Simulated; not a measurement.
# Simulated STM of Co monolayer on Au(100), started ferromagnetic, part 3 of 3

Wanted: filled- and empty-state images of Co monolayer on Au(100), started ferromagnetic.

Plane-wave DFT, PBE, built-in PAW (the session's first sound run).

So far, work function, upper face (eV): step 2 (relaxation) 4.21.

**3. Images and spectra (continued)**

Level of this step: plane-wave DFT, PBE, built-in PAW; Tersoff-Hamann images.

The local density of states 4 A over the top atom by energy, zero at the Fermi level; values in e/(Å³ eV):

| energy (eV) | mean over the cell | over the first top atom | over the second top atom | over Co (atom 9) | over Au (atom 7) |
| --- | --- | --- | --- | --- | --- |
| -1.90 | 8.9e-6 | 9.1e-6 | 9.1e-6 | 9.1e-6 | 8.7e-6 |
| -1.70 | 1.7e-5 | 2.1e-5 | 2.1e-5 | 2.1e-5 | 1.5e-5 |
| -1.50 | 9.8e-6 | 1.1e-5 | 1.1e-5 | 1.1e-5 | 8.7e-6 |
| -1.30 | 1.2e-5 | 1.2e-5 | 1.2e-5 | 1.2e-5 | 1.1e-5 |
| -1.10 | 1.2e-5 | 1.3e-5 | 1.3e-5 | 1.3e-5 | 1.2e-5 |
| -0.90 | 1.7e-5 | 1.7e-5 | 1.7e-5 | 1.7e-5 | 1.7e-5 |
| -0.70 | 2.7e-5 | 2.5e-5 | 2.5e-5 | 2.5e-5 | 2.9e-5 |
| -0.50 | 4.4e-5 | 4.1e-5 | 4.1e-5 | 4.1e-5 | 4.7e-5 |
| -0.30 | 1.2e-4 | 1.3e-4 | 1.3e-4 | 1.3e-4 | 1.2e-4 |
| -0.10 | 4.1e-5 | 4.5e-5 | 4.5e-5 | 4.5e-5 | 3.8e-5 |
| 0.10 | 5.4e-5 | 6.1e-5 | 6.1e-5 | 6.1e-5 | 4.8e-5 |
| 0.30 | 4.4e-5 | 4.5e-5 | 4.5e-5 | 4.5e-5 | 4.2e-5 |
| 0.50 | 5.8e-5 | 6.0e-5 | 6.0e-5 | 6.0e-5 | 5.5e-5 |
| 0.70 | 8.1e-5 | 8.4e-5 | 8.4e-5 | 8.4e-5 | 7.8e-5 |
| 0.90 | 9.2e-5 | 9.5e-5 | 9.5e-5 | 9.5e-5 | 8.8e-5 |
| 1.10 | 1.2e-4 | 1.2e-4 | 1.2e-4 | 1.2e-4 | 1.2e-4 |
| 1.30 | 7.3e-5 | 7.6e-5 | 7.6e-5 | 7.6e-5 | 7.1e-5 |
| 1.50 | 1.6e-4 | 1.6e-4 | 1.6e-4 | 1.6e-4 | 1.5e-4 |
| 1.70 | 3.0e-4 | 3.1e-4 | 3.1e-4 | 3.1e-4 | 2.9e-4 |
| 1.90 | 2.5e-4 | 2.6e-4 | 2.6e-4 | 2.6e-4 | 2.4e-4 |

The spin polarisation of the vacuum states at 4 A by energy, zero at the Fermi level:

| energy (eV) | mean over the cell | over the first top atom | over the second top atom | over Co (atom 9) | over Au (atom 7) |
| --- | --- | --- | --- | --- | --- |
| -1.90 | 0.831 | 0.831 | 0.831 | 0.831 | 0.829 |
| -1.70 | 0.860 | 0.881 | 0.881 | 0.881 | 0.834 |
| -1.50 | 0.632 | 0.660 | 0.660 | 0.660 | 0.606 |
| -1.30 | 0.697 | 0.707 | 0.707 | 0.707 | 0.686 |
| -1.10 | 0.439 | 0.474 | 0.474 | 0.474 | 0.404 |
| -0.90 | 0.266 | 0.316 | 0.316 | 0.316 | 0.224 |
| -0.70 | -0.946 | -0.952 | -0.952 | -0.952 | -0.943 |
| -0.50 | -0.371 | -0.294 | -0.294 | -0.294 | -0.431 |
| -0.30 | -0.899 | -0.899 | -0.899 | -0.899 | -0.899 |
| -0.10 | -0.554 | -0.581 | -0.581 | -0.581 | -0.528 |
| 0.10 | -0.286 | -0.343 | -0.343 | -0.343 | -0.225 |
| 0.30 | 0.412 | 0.384 | 0.384 | 0.384 | 0.449 |
| 0.50 | 0.00658 | -0.00598 | -0.00598 | -0.00598 | 0.0240 |
| 0.70 | 0.0308 | 0.0355 | 0.0355 | 0.0355 | 0.0267 |
| 0.90 | 0.625 | 0.612 | 0.612 | 0.612 | 0.640 |
| 1.10 | -0.174 | -0.179 | -0.179 | -0.179 | -0.167 |
| 1.30 | -0.173 | -0.159 | -0.159 | -0.159 | -0.186 |
| 1.50 | 0.394 | 0.388 | 0.388 | 0.388 | 0.401 |
| 1.70 | -0.00496 | -0.00225 | -0.00225 | -0.00225 | -0.00746 |
| 1.90 | 0.215 | 0.221 | 0.221 | 0.221 | 0.209 |

States from -1.5 to 0 eV. Table of planar mean of the window's density by height over the top atom:

| height over the top atom (Å) | planar mean of the window's density (e/Å³) |
| --- | --- |
| 1.50 | 0.0157 |
| 1.75 | 0.00935 |
| 2.00 | 0.00544 |
| 2.25 | 0.00313 |
| 2.50 | 0.00179 |
| 2.75 | 0.00102 |
| 3.00 | 5.8e-4 |
| 3.25 | 3.2e-4 |
| 3.50 | 1.8e-4 |
| 3.75 | 1.0e-4 |
| 4.00 | 5.6e-5 |
| 4.25 | 3.1e-5 |
| 4.50 | 1.7e-5 |
| 4.75 | 9.5e-6 |
| 5.00 | 5.2e-6 |
| 5.25 | 2.8e-6 |
| 5.50 | 1.6e-6 |
| 5.75 | 8.5e-7 |
| 6.00 | 4.7e-7 |
| 6.25 | 2.5e-7 |
| 6.50 | 1.4e-7 |
| 6.75 | 7.6e-8 |
| 7.00 | 4.2e-8 |

Projected DOS per atom over height of the atomic layer and energy from the Fermi level. Layers: Au2 Au2 Au2 Au2 Co2 from below.

Ten even steps from '0' (0.09 states/eV) to '9' (3.55 states/eV), each cell a mean:
```
00000
00000
00000
00000
00000
00000
00000
00001
00006
00008
00007
00005
00014
11118
76429
86427
85722
73731
74551
65771
56770
35570
```
Columns: height of the atomic layer (Å) from 8.5 to 16.6 (not evenly spaced); rows upwards: energy from the Fermi level (eV) from -4.97 to 3.92.

Spin density in the ca plane at fractional y = 0.000, with atoms of Au and Co within 0.2 Å of it.

Ten even steps from '0' (0.0 e/Å³) to '9' (5.5 e/Å³), each cell a mean:
```
00000000000000000000000153000000000000000000
00000000000000000000000000000000000000000000
00000000000000000000000000000000000000000000
00000000000000000000000000000000000000000000
00000000000000000000000000000000000000000000
00000000000000000000000000000000000000000000
00000000000000000000000000000000000000000000
00000000000000000000000000000000000000000000
00000000000000000000000000000000000000000000
00000000000000000000000021000000000000000000
00000000000000000000000196000000000000000000
```
Columns run along c (16.0 Å, from fractional 0.31 to 0.95 of the cell), rows up along a (4.1 Å). Atoms in or near the plane, at fractional coordinates: Au at (0.34, 0.00), Au at (0.42, 0.50), Au at (0.51, 0.00), Au at (0.59, 0.50), Co at (0.66, 0.00).

Band density in the ca plane at fractional y = 0.000, with atoms of Au and Co within 0.2 Å of it.

Values in units of 1e-1 Å⁻³, 6 rows by 16 columns, each cell a mean:
```
0.0 0.0 0.0 0.0 0.0 0.1 0.0 0.0 1.3 1.4 0.1 0.0 0.0 0.0 0.0 0.0
0.0 0.0 0.0 0.0 0.0 0.0 0.0 0.0 0.1 0.1 0.0 0.0 0.0 0.0 0.0 0.0
0.0 0.0 0.1 0.1 0.0 0.0 0.1 0.2 0.0 0.0 0.0 0.0 0.0 0.0 0.0 0.0
0.0 0.0 0.0 0.1 0.0 0.0 0.1 0.1 0.0 0.0 0.0 0.0 0.0 0.0 0.0 0.0
0.0 0.0 0.0 0.0 0.0 0.0 0.0 0.0 0.1 0.1 0.0 0.0 0.0 0.0 0.0 0.0
0.1 0.1 0.0 0.0 0.1 0.1 0.0 0.1 2.8 3.1 0.1 0.0 0.0 0.0 0.0 0.0
```
Columns run along c (16.0 Å, from fractional 0.31 to 0.95 of the cell), rows up along a (4.1 Å). Atoms in or near the plane, at fractional coordinates: Au at (0.34, 0.00), Au at (0.42, 0.50), Au at (0.51, 0.00), Au at (0.59, 0.50), Co at (0.66, 0.00).

Band density in the ca plane at fractional y = 0.000, with atoms of Au and Co within 0.2 Å of it.

Ten steps, logarithmic in the rise over the least value, from '0' (0.0 Å⁻³) to '9' (4.1 Å⁻³), each cell a mean:
```
00110000000011110000013687521000000000000000
00000000000000000000001233210000000000000000
00000000000000000000000011110000000000000000
00000000000000000001110000000000000000000000
00000001110000000012221000000000000000000000
00000011210000000122221000000000000000000000
00000001110000000011110000000000000000000000
00000000000000000000000001100000000000000000
00000000000000000000001122210000000000000000
00110000000001110000002465421000000000000000
00111000000011210000013799521000000000000000
```
Columns run along c (16.0 Å, from fractional 0.31 to 0.95 of the cell), rows up along a (4.1 Å). Atoms in or near the plane, at fractional coordinates: Au at (0.34, 0.00), Au at (0.42, 0.50), Au at (0.51, 0.00), Au at (0.59, 0.50), Co at (0.66, 0.00).

By hand: a state at energy E under a flat barrier decays with κ = 0.512 √(barrier in eV) Å⁻¹. For the window at +0.2 V the mean barrier is 4.53 − (+0.10) = 4.43 eV, so κ = 1.08 Å⁻¹ for states at the zone centre; the fit gives 1.15 Å⁻¹. It is larger, as for states with momentum along the surface, which decay faster.

Over the biases and setpoints the corrugation runs from 0.015 to 0.17 Å.

**4. A changed input**

A run with a changed input: it repeats the earlier run that gave the images with kpoints.mp_grid.grid from [14, 14, 1] to [4, 4, 1]; its output block differs too.

Input file input.yaml:

```yaml
crystal:
  lattice:
    - [4.08, 0.0, 0.0]
    - [0.0, 4.08, 0.0]
    - [0.0, 0.0, 25.07]
  atoms:
    - { symbol: Au, position: [0.0, 0.0, 0.3390506582] }
    - { symbol: Au, position: [0.5, 0.5, 0.3390506582] }
    - { symbol: Au, position: [0.0, 0.5, 0.4204228161] }
    - { symbol: Au, position: [0.5, 0.0, 0.4204228161] }
    - { symbol: Au, position: [0.0, 0.0, 0.5059636573] }
    - { symbol: Au, position: [0.5, 0.5, 0.5059636573] }
    - { symbol: Au, position: [0.0, 0.5, 0.5928142172] }
    - { symbol: Au, position: [0.5, 0.0, 0.5928142172] }
    - { symbol: Co, position: [0.0, 0.0, 0.6602538988], spin: 3.0 }
    - { symbol: Co, position: [0.5, 0.5, 0.6602538988], spin: 3.0 }
magnetization:
  spin_polarized: true
kpoints:
  mp_grid: { grid: [4, 4, 1] }
hamiltonian:
  xc: pbe
scf:
  occupations: { method: fermi_dirac, width: 0.05 }
  convergence: { dr2_threshold: 1.0e-09 }
  n_extra_bands: 22
efield:
  axis: 3
  dipole_correction: true
  ramp_position: 0.97
  ramp_width: 0.06
output:
  band_densities: [{ e_range: [-0.7, 0] }, { e_range: [0, 0.7] }]
  write_potential: true
  write_density: true
  volumetric_format: npy
```

The run is started by

```
> dft run input.yaml --threads 4 --pin off --max-ram 6144MiB --backend cpu --events-out ev --progress --plain --runs-dir out
```

Numbers of over 12 decimals in the logs are rounded to 6 here.

Output:

```text
[...]
Crystal: 10 atoms, lattice volume = 417.325 Å³
Basis set: ecut = 420 eV, 8155 PW (Γ)
Bands: 115, of which v1, the nominal top of the filled ones, is band 93 counted from 1 (92 counted from 0)
Symmetry: 16 space group operations
k-points: 6 of 16
[...]
Starting moments: Σ|m| = 6 μB on 2 of 10 sites
[...]
SCF iter   1: F=—  HF=-115443.279503 eV  |F-HF|=—  |Δ(HF+E_count)|=         —  Δρ=5.13e-2 (↑2.57e-2 ↓5.13e-2)  dr2=3.43e1  dr2_m=3.03e0  M=4.131 μB ∫|m|=4.334 μB  β_m=0.96  ethr=3.10e-3  p=-0.000 e·Å  D=-1.37e-6 V/Å  ΔV_dip=0.00 eV  dr2_dipole=4.88e0  V_vac-E_F(+/−)=4.67/4.67 eV  ⟨swp⟩=7.5  Hψ=5605  notcnv=0  defer=36
[...]
SCF iter  19: F=-115442.463300 eV  HF=-115442.463300 eV  |F-HF|=1.14e-9  |Δ(HF+E_count)|=  3.35e-10  Δρ=2.30e-7 (↑6.86e-8 ↓2.30e-7)  dr2=6.19e-10  dr2_m=4.45e-11  M=4.267 μB ∫|m|=4.594 μB  ethr=1.00e-12  p=0.055 e·Å  D=2.39e-2 V/Å  ΔV_dip=-0.60 eV  dr2_dipole=1.94e-10  V_vac-E_F(+/−)=4.56/5.16 eV  ⟨swp⟩=14.9  Hψ=4807  notcnv=0
SCF 1 converged in 19 iterations: F = -115442.463300 eV  dr2 = 6.19e-10
[...]
Symmetry: 8 space group operations
[...]
SCF iter  10: F=-115442.518349 eV  HF=-115442.518349 eV  |F-HF|=4.95e-10  |Δ(HF+E_count)|=  7.28e-11  Δρ=6.26e-8 (↑5.02e-8 ↓6.26e-8)  dr2=2.25e-10  dr2_m=4.67e-12  M=4.320 μB ∫|m|=4.612 μB  ethr=1.00e-12  p=0.065 e·Å  D=2.80e-2 V/Å  ΔV_dip=-0.70 eV  dr2_dipole=8.97e-11  V_vac-E_F(+/−)=4.45/5.15 eV  ⟨swp⟩=1.0  Hψ=2978  notcnv=0
SCF 2 converged in 10 iterations: F = -115442.518349 eV  dr2 = 2.25e-10
[...]
SCF iter   2: F=-115442.518349 eV  HF=-115442.518349 eV  |F-HF|=2.04e-10  |Δ(HF+E_count)|=  1.02e-10  Δρ=3.15e-8 (↑3.15e-8 ↓3.04e-8)  dr2=1.16e-10  dr2_m=2.44e-13  M=4.320 μB ∫|m|=4.612 μB  β_m=1.20  ethr=1.00e-12  p=0.065 e·Å  D=2.80e-2 V/Å  ΔV_dip=-0.70 eV  dr2_dipole=4.68e-11  V_vac-E_F(+/−)=4.45/5.15 eV  ⟨swp⟩=9.4  Hψ=3242  notcnv=0  κ⁻¹=1.0e0(r=1)
density mixer auto → broyden: no gap read (density of states about μ 1.14 of a free-electron gas's, 106 screened modes)
SCF iter   3: F=-115442.518349 eV  HF=-115442.518349 eV  |F-HF|=4.37e-10  |Δ(HF+E_count)|=  1.31e-10  Δρ=3.99e-8 (↑3.99e-8 ↓2.43e-8)  dr2=2.87e-11  dr2_m=2.85e-13  M=4.320 μB ∫|m|=4.612 μB  ethr=1.00e-12  p=0.065 e·Å  D=2.80e-2 V/Å  ΔV_dip=-0.70 eV  dr2_dipole=6.24e-12  V_vac-E_F(+/−)=4.45/5.15 eV  ⟨swp⟩=1.0  Hψ=2808  notcnv=0
SCF 3 converged in 3 iterations: F = -115442.518349 eV  dr2 = 2.87e-11
Symmetry: 4 space group operations
k-points: 9 of 16 (time reversal used)
[...]
SCF iter   4: F=—  HF=-115442.531752 eV  |F-HF|=—  |Δ(HF+E_count)|=   3.48e-3  Δρ=1.14e-4 (↑9.30e-5 ↓1.14e-4)  dr2=6.33e-5  dr2_m=3.29e-6  M=4.193 μB ∫|m|=4.494 μB  ethr=5.38e-7  p=0.086 e·Å  D=3.74e-2 V/Å  ΔV_dip=-0.94 eV  dr2_dipole=1.09e-8  V_vac-E_F(+/−)=4.27/5.21 eV  ⟨swp⟩=1.1  Hψ=6125  notcnv=0
this SCF's setup event announced max_iter 4: a cap that the engine derives, which gives way to 168 iterations because this look along open shells stands lower than the state that it set out from. From here on the SCF can send more iterations than it announced.
SCF iter   5: F=—  HF=-115442.531786 eV  |F-HF|=—  |Δ(HF+E_count)|=   3.36e-5  Δρ=2.63e-5 (↑2.63e-5 ↓2.15e-5)  dr2=4.41e-6  dr2_m=1.58e-6  M=4.190 μB ∫|m|=4.492 μB  ethr=5.91e-8  p=0.086 e·Å  D=3.75e-2 V/Å  ΔV_dip=-0.94 eV  dr2_dipole=2.13e-7  V_vac-E_F(+/−)=4.27/5.21 eV  ⟨swp⟩=1.7  Hψ=5944  notcnv=0
[...]
SCF iter  12: F=-115442.531799 eV  HF=-115442.531799 eV  |F-HF|=2.91e-10  |Δ(HF+E_count)|=   2.43e-9  Δρ=1.11e-7 (↑1.00e-7 ↓1.11e-7)  dr2=1.73e-10  dr2_m=9.87e-12  M=4.190 μB ∫|m|=4.492 μB  ethr=1.00e-12  p=0.086 e·Å  D=3.75e-2 V/Å  ΔV_dip=-0.94 eV  dr2_dipole=2.91e-11  V_vac-E_F(+/−)=4.27/5.21 eV  ⟨swp⟩=1.7  Hψ=6158  notcnv=0
SCF 4 converged in 12 iterations: F = -115442.531799 eV  dr2 = 1.73e-10
[...]
SCF iter   2: F=-115442.531799 eV  HF=-115442.531799 eV  |F-HF|=2.04e-10  |Δ(HF+E_count)|=  1.46e-11  Δρ=8.25e-8 (↑3.89e-8 ↓8.25e-8)  dr2=2.41e-11  dr2_m=9.21e-12  M=4.190 μB ∫|m|=4.492 μB  ethr=1.00e-12  p=0.086 e·Å  D=3.75e-2 V/Å  ΔV_dip=-0.94 eV  dr2_dipole=6.88e-13  V_vac-E_F(+/−)=4.27/5.21 eV  ⟨swp⟩=8.7  Hψ=6393  notcnv=0
SCF 5 converged in 2 iterations: F = -115442.531799 eV  dr2 = 2.41e-11
Symmetry: 2 space group operations
k-points: 10 of 16 (time reversal used)
[...]
SCF iter   4: F=—  HF=-115442.532449 eV  |F-HF|=—  |Δ(HF+E_count)|=   3.90e-2  Δρ=2.49e-3 (↑3.09e-4 ↓2.49e-3)  dr2=1.17e-1  dr2_m=5.54e-3  M=4.247 μB ∫|m|=4.550 μB  ethr=5.38e-7  p=0.085 e·Å  D=3.69e-2 V/Å  ΔV_dip=-0.92 eV  dr2_dipole=4.23e-2  V_vac-E_F(+/−)=4.25/5.18 eV  ⟨swp⟩=1.1  Hψ=7384  notcnv=0
an SCF along what the orbitals of the run's state read of its open shells (or to have them read: on a GPU, or by another smearing), with 14 of the crystal's symmetry operations given up (10 k-points in place of 6), reached no lower state that the run goes on to. This is no proof of a minimum
[...]
SCF converged after 2 iterations
Stability not told: the SCF's own minimisation came to no verdict on its close; the lowest value that the minimisation read is 1.7e-2 (residual 1.4e-4): no lower mode is shown, and none is ruled out
Magnetization: 4.1897 μB (95.0949 up, 90.9051 down)
Absolute magnetization: 4.4963 μB (∫|ρ↑−ρ↓|, with the PAW one-centre terms)
[...]
Per-site moments (μB) at R_I (Å): [(0.0063742, 1.190061), (0.0063742, 1.190061), (0.00626331, 1.190061), (0.00626331, 1.190061), (-0.0032101, 1.190061), (-0.0032101, 1.190061), (0.050474, 1.092939), (0.050474, 1.092939), (2.023766, 1.092939), (2.023766, 1.092939)]
Free energy (F): -115442.531799 eV
[...]
Internal energy: -115442.477503 eV  (E = F + TS)
E sigma→0 (E₀):  -115442.504651 eV
Entropy (-TS):   -0.054296 eV (-5.430 meV/atom)
Fermi energy:    4.775828 eV
Dipole field:    D = 0.037459 V/Å  (p = 0.086392 e·Å, saw-weighted, corrected)
Work function:   Φ+ = 4.2692 eV   Φ− = 5.2083 eV
[...]
--- Band table (eV; the first three rows and the last of 18) ---
  k-point 0 ↑: bands = [... 89 lower, 3.4202, 3.4202, 3.4556, 3.6601, 3.7636, 4.9443, 6.2609, 6.7478, ... 18 higher]
  k-point 1 ↑: bands = [... 89 lower, 3.1151, 3.1447, 3.4268, 3.5255, 3.9962, 4.0555, 5.2470, 5.9322, ... 18 higher]
  k-point 2 ↑: bands = [... 89 lower, 2.8726, 3.2320, 3.2320, 3.4540, 3.4540, 4.3027, 4.3027, 5.9436, ... 18 higher]
  k-point 8 ↓: bands = [... 89 lower, 4.8153, 4.8204, 4.8204, 4.8993, 4.8993, 5.0715, 5.0715, 5.2689, ... 18 higher]
--- Band densities, each state counted as filled ---
  window                                       electrons  max residual (eV)  cut levels
  e_range: [-0.7, 0]                 1.375000 + 4.500000             2.6e-6           0
  e_range: [0, 0.7]                  1.062500 + 3.812500             9.7e-6           0
```

It took 11 min on 4 threads of Arm Neoverse V1, shared host; peak memory 2.4 GiB; 41 min of CPU time.

| quantity | this run | earlier run | difference |
| --- | --- | --- | --- |
| work function, upper face (eV) | 4.269 | 4.531 | -0.26 |
| work function, lower face (eV) | 5.208 | 5.038 | 0.17 |
| dipole along the normal (e·Å) | 0.08639 | 0.04658 | 0.040 |
| total moment (μB) | 4.190 | 3.860 | 0.33 |
| decay constant at -0.7 V (Å⁻¹) | 1.204 | 1.163 | 0.041 |
| corrugation at -0.7 V, setpoint from 3.5 Å (Å) | 0.03045 | 0.01473 | 0.016 |
| corrugation at -0.7 V, setpoint from 3.5 Å, polarised tip (Å) | 0.008280 | 0.01902 | -0.011 |
| decay constant at +0.7 V (Å⁻¹) | 1.019 | 1.076 | -0.057 |
| corrugation at +0.7 V, setpoint from 3.5 Å (Å) | 0.1069 | 0.09723 | 0.0096 |

What moves beyond 0.01 in its unit (for the dipole 0.5 % and 5e-5 e·Å, for corrugations under 0.1 Å a tenth of their size): dipole along the normal (+0.0398 e·Å), work function, upper face (-0.262 eV), work function, lower face (+0.17 eV), total moment (+0.329 μB) and decay constant at +0.7 V (-0.0573 Å⁻¹), among others.

The change shows in the results, which are not taken further.

**5. A changed input**

An input spoilt on purpose, to show how the run answers: it repeats the earlier run that gave the images with efield.axis from 3 to 0, and scf.max_iter set to 50; its output block differs too.

Changes to input.yaml since step 4:

```diff
@@ -19,3 +19,3 @@
 kpoints:
-  mp_grid: { grid: [4, 4, 1] }
+  mp_grid: { grid: [14, 14, 1] }
 hamiltonian:
@@ -26,4 +26,5 @@
   n_extra_bands: 22
+  max_iter: 50
 efield:
-  axis: 3
+  axis: 0
   dipole_correction: true
```

Output:

```text
Error: invalid value for `efield.axis`: must be in [1, 3]; got 0
```

Elapsed: 0.03 s, on 4 threads; peak memory 0.031 GiB.

The program refused the input before any cycle.

The program's message: “Error: invalid value for `efield.axis`: must be in [1, 3]; got 0”

The fault put into the input: an axis of 0, outside the range 1 to 3.

**6. What came out**

| Property | Result |
| --- | --- |
| work function | 4.53 eV |
| filled states, sample bias -0.2 V, setpoint the mean density at 3.5 Å | corrugation 0.11 Å, highest over Co |
| filled states, sample bias -0.7 V, setpoint the mean density at 3.5 Å | corrugation 0.015 Å, highest over Co |
| filled states, sample bias -1.5 V, setpoint the mean density at 3.5 Å | corrugation 0.017 Å, highest over Co |
| empty states, sample bias +0.2 V, setpoint the mean density at 3.5 Å | corrugation 0.17 Å, highest over Co |
| empty states, sample bias +0.7 V, setpoint the mean density at 3.5 Å | corrugation 0.097 Å, highest over Co |
| empty states, sample bias +1.5 V, setpoint the mean density at 3.5 Å | corrugation 0.074 Å, highest over Co |

The bright spots lie over Co in the filled states and over Co in the empty states, with corrugations from 0.015 to 0.17 Å. Between 3 and 5 Å the density falls as exp(−2κz) with κ from 1.01 to 1.18 Å⁻¹, so the current drops by a factor of 7.6 to 11 per ångström. A spin-polarised tip changes the corrugation; over all biases run the largest change is from 0.17 to 0.13 Å. The Tersoff-Hamann model takes an s-wave tip and leaves out forces between tip and sample. The in-plane cell was held at the value typed in, not relaxed. The magnetic order is the one reached from the typed start; other orders were not compared. Spin-orbit coupling is left out, which matters for the bands of elements this heavy.

[Logs are printed without paths, hosts, clocks, repeated set-up lines and the standing remarks that a program may print on its own settings, such as how far it seeks lower states.]

[Hosts, paths, dates, database ids (printed as entryN), source tags and the programs' standing remarks are cut or masked in the printed files.]
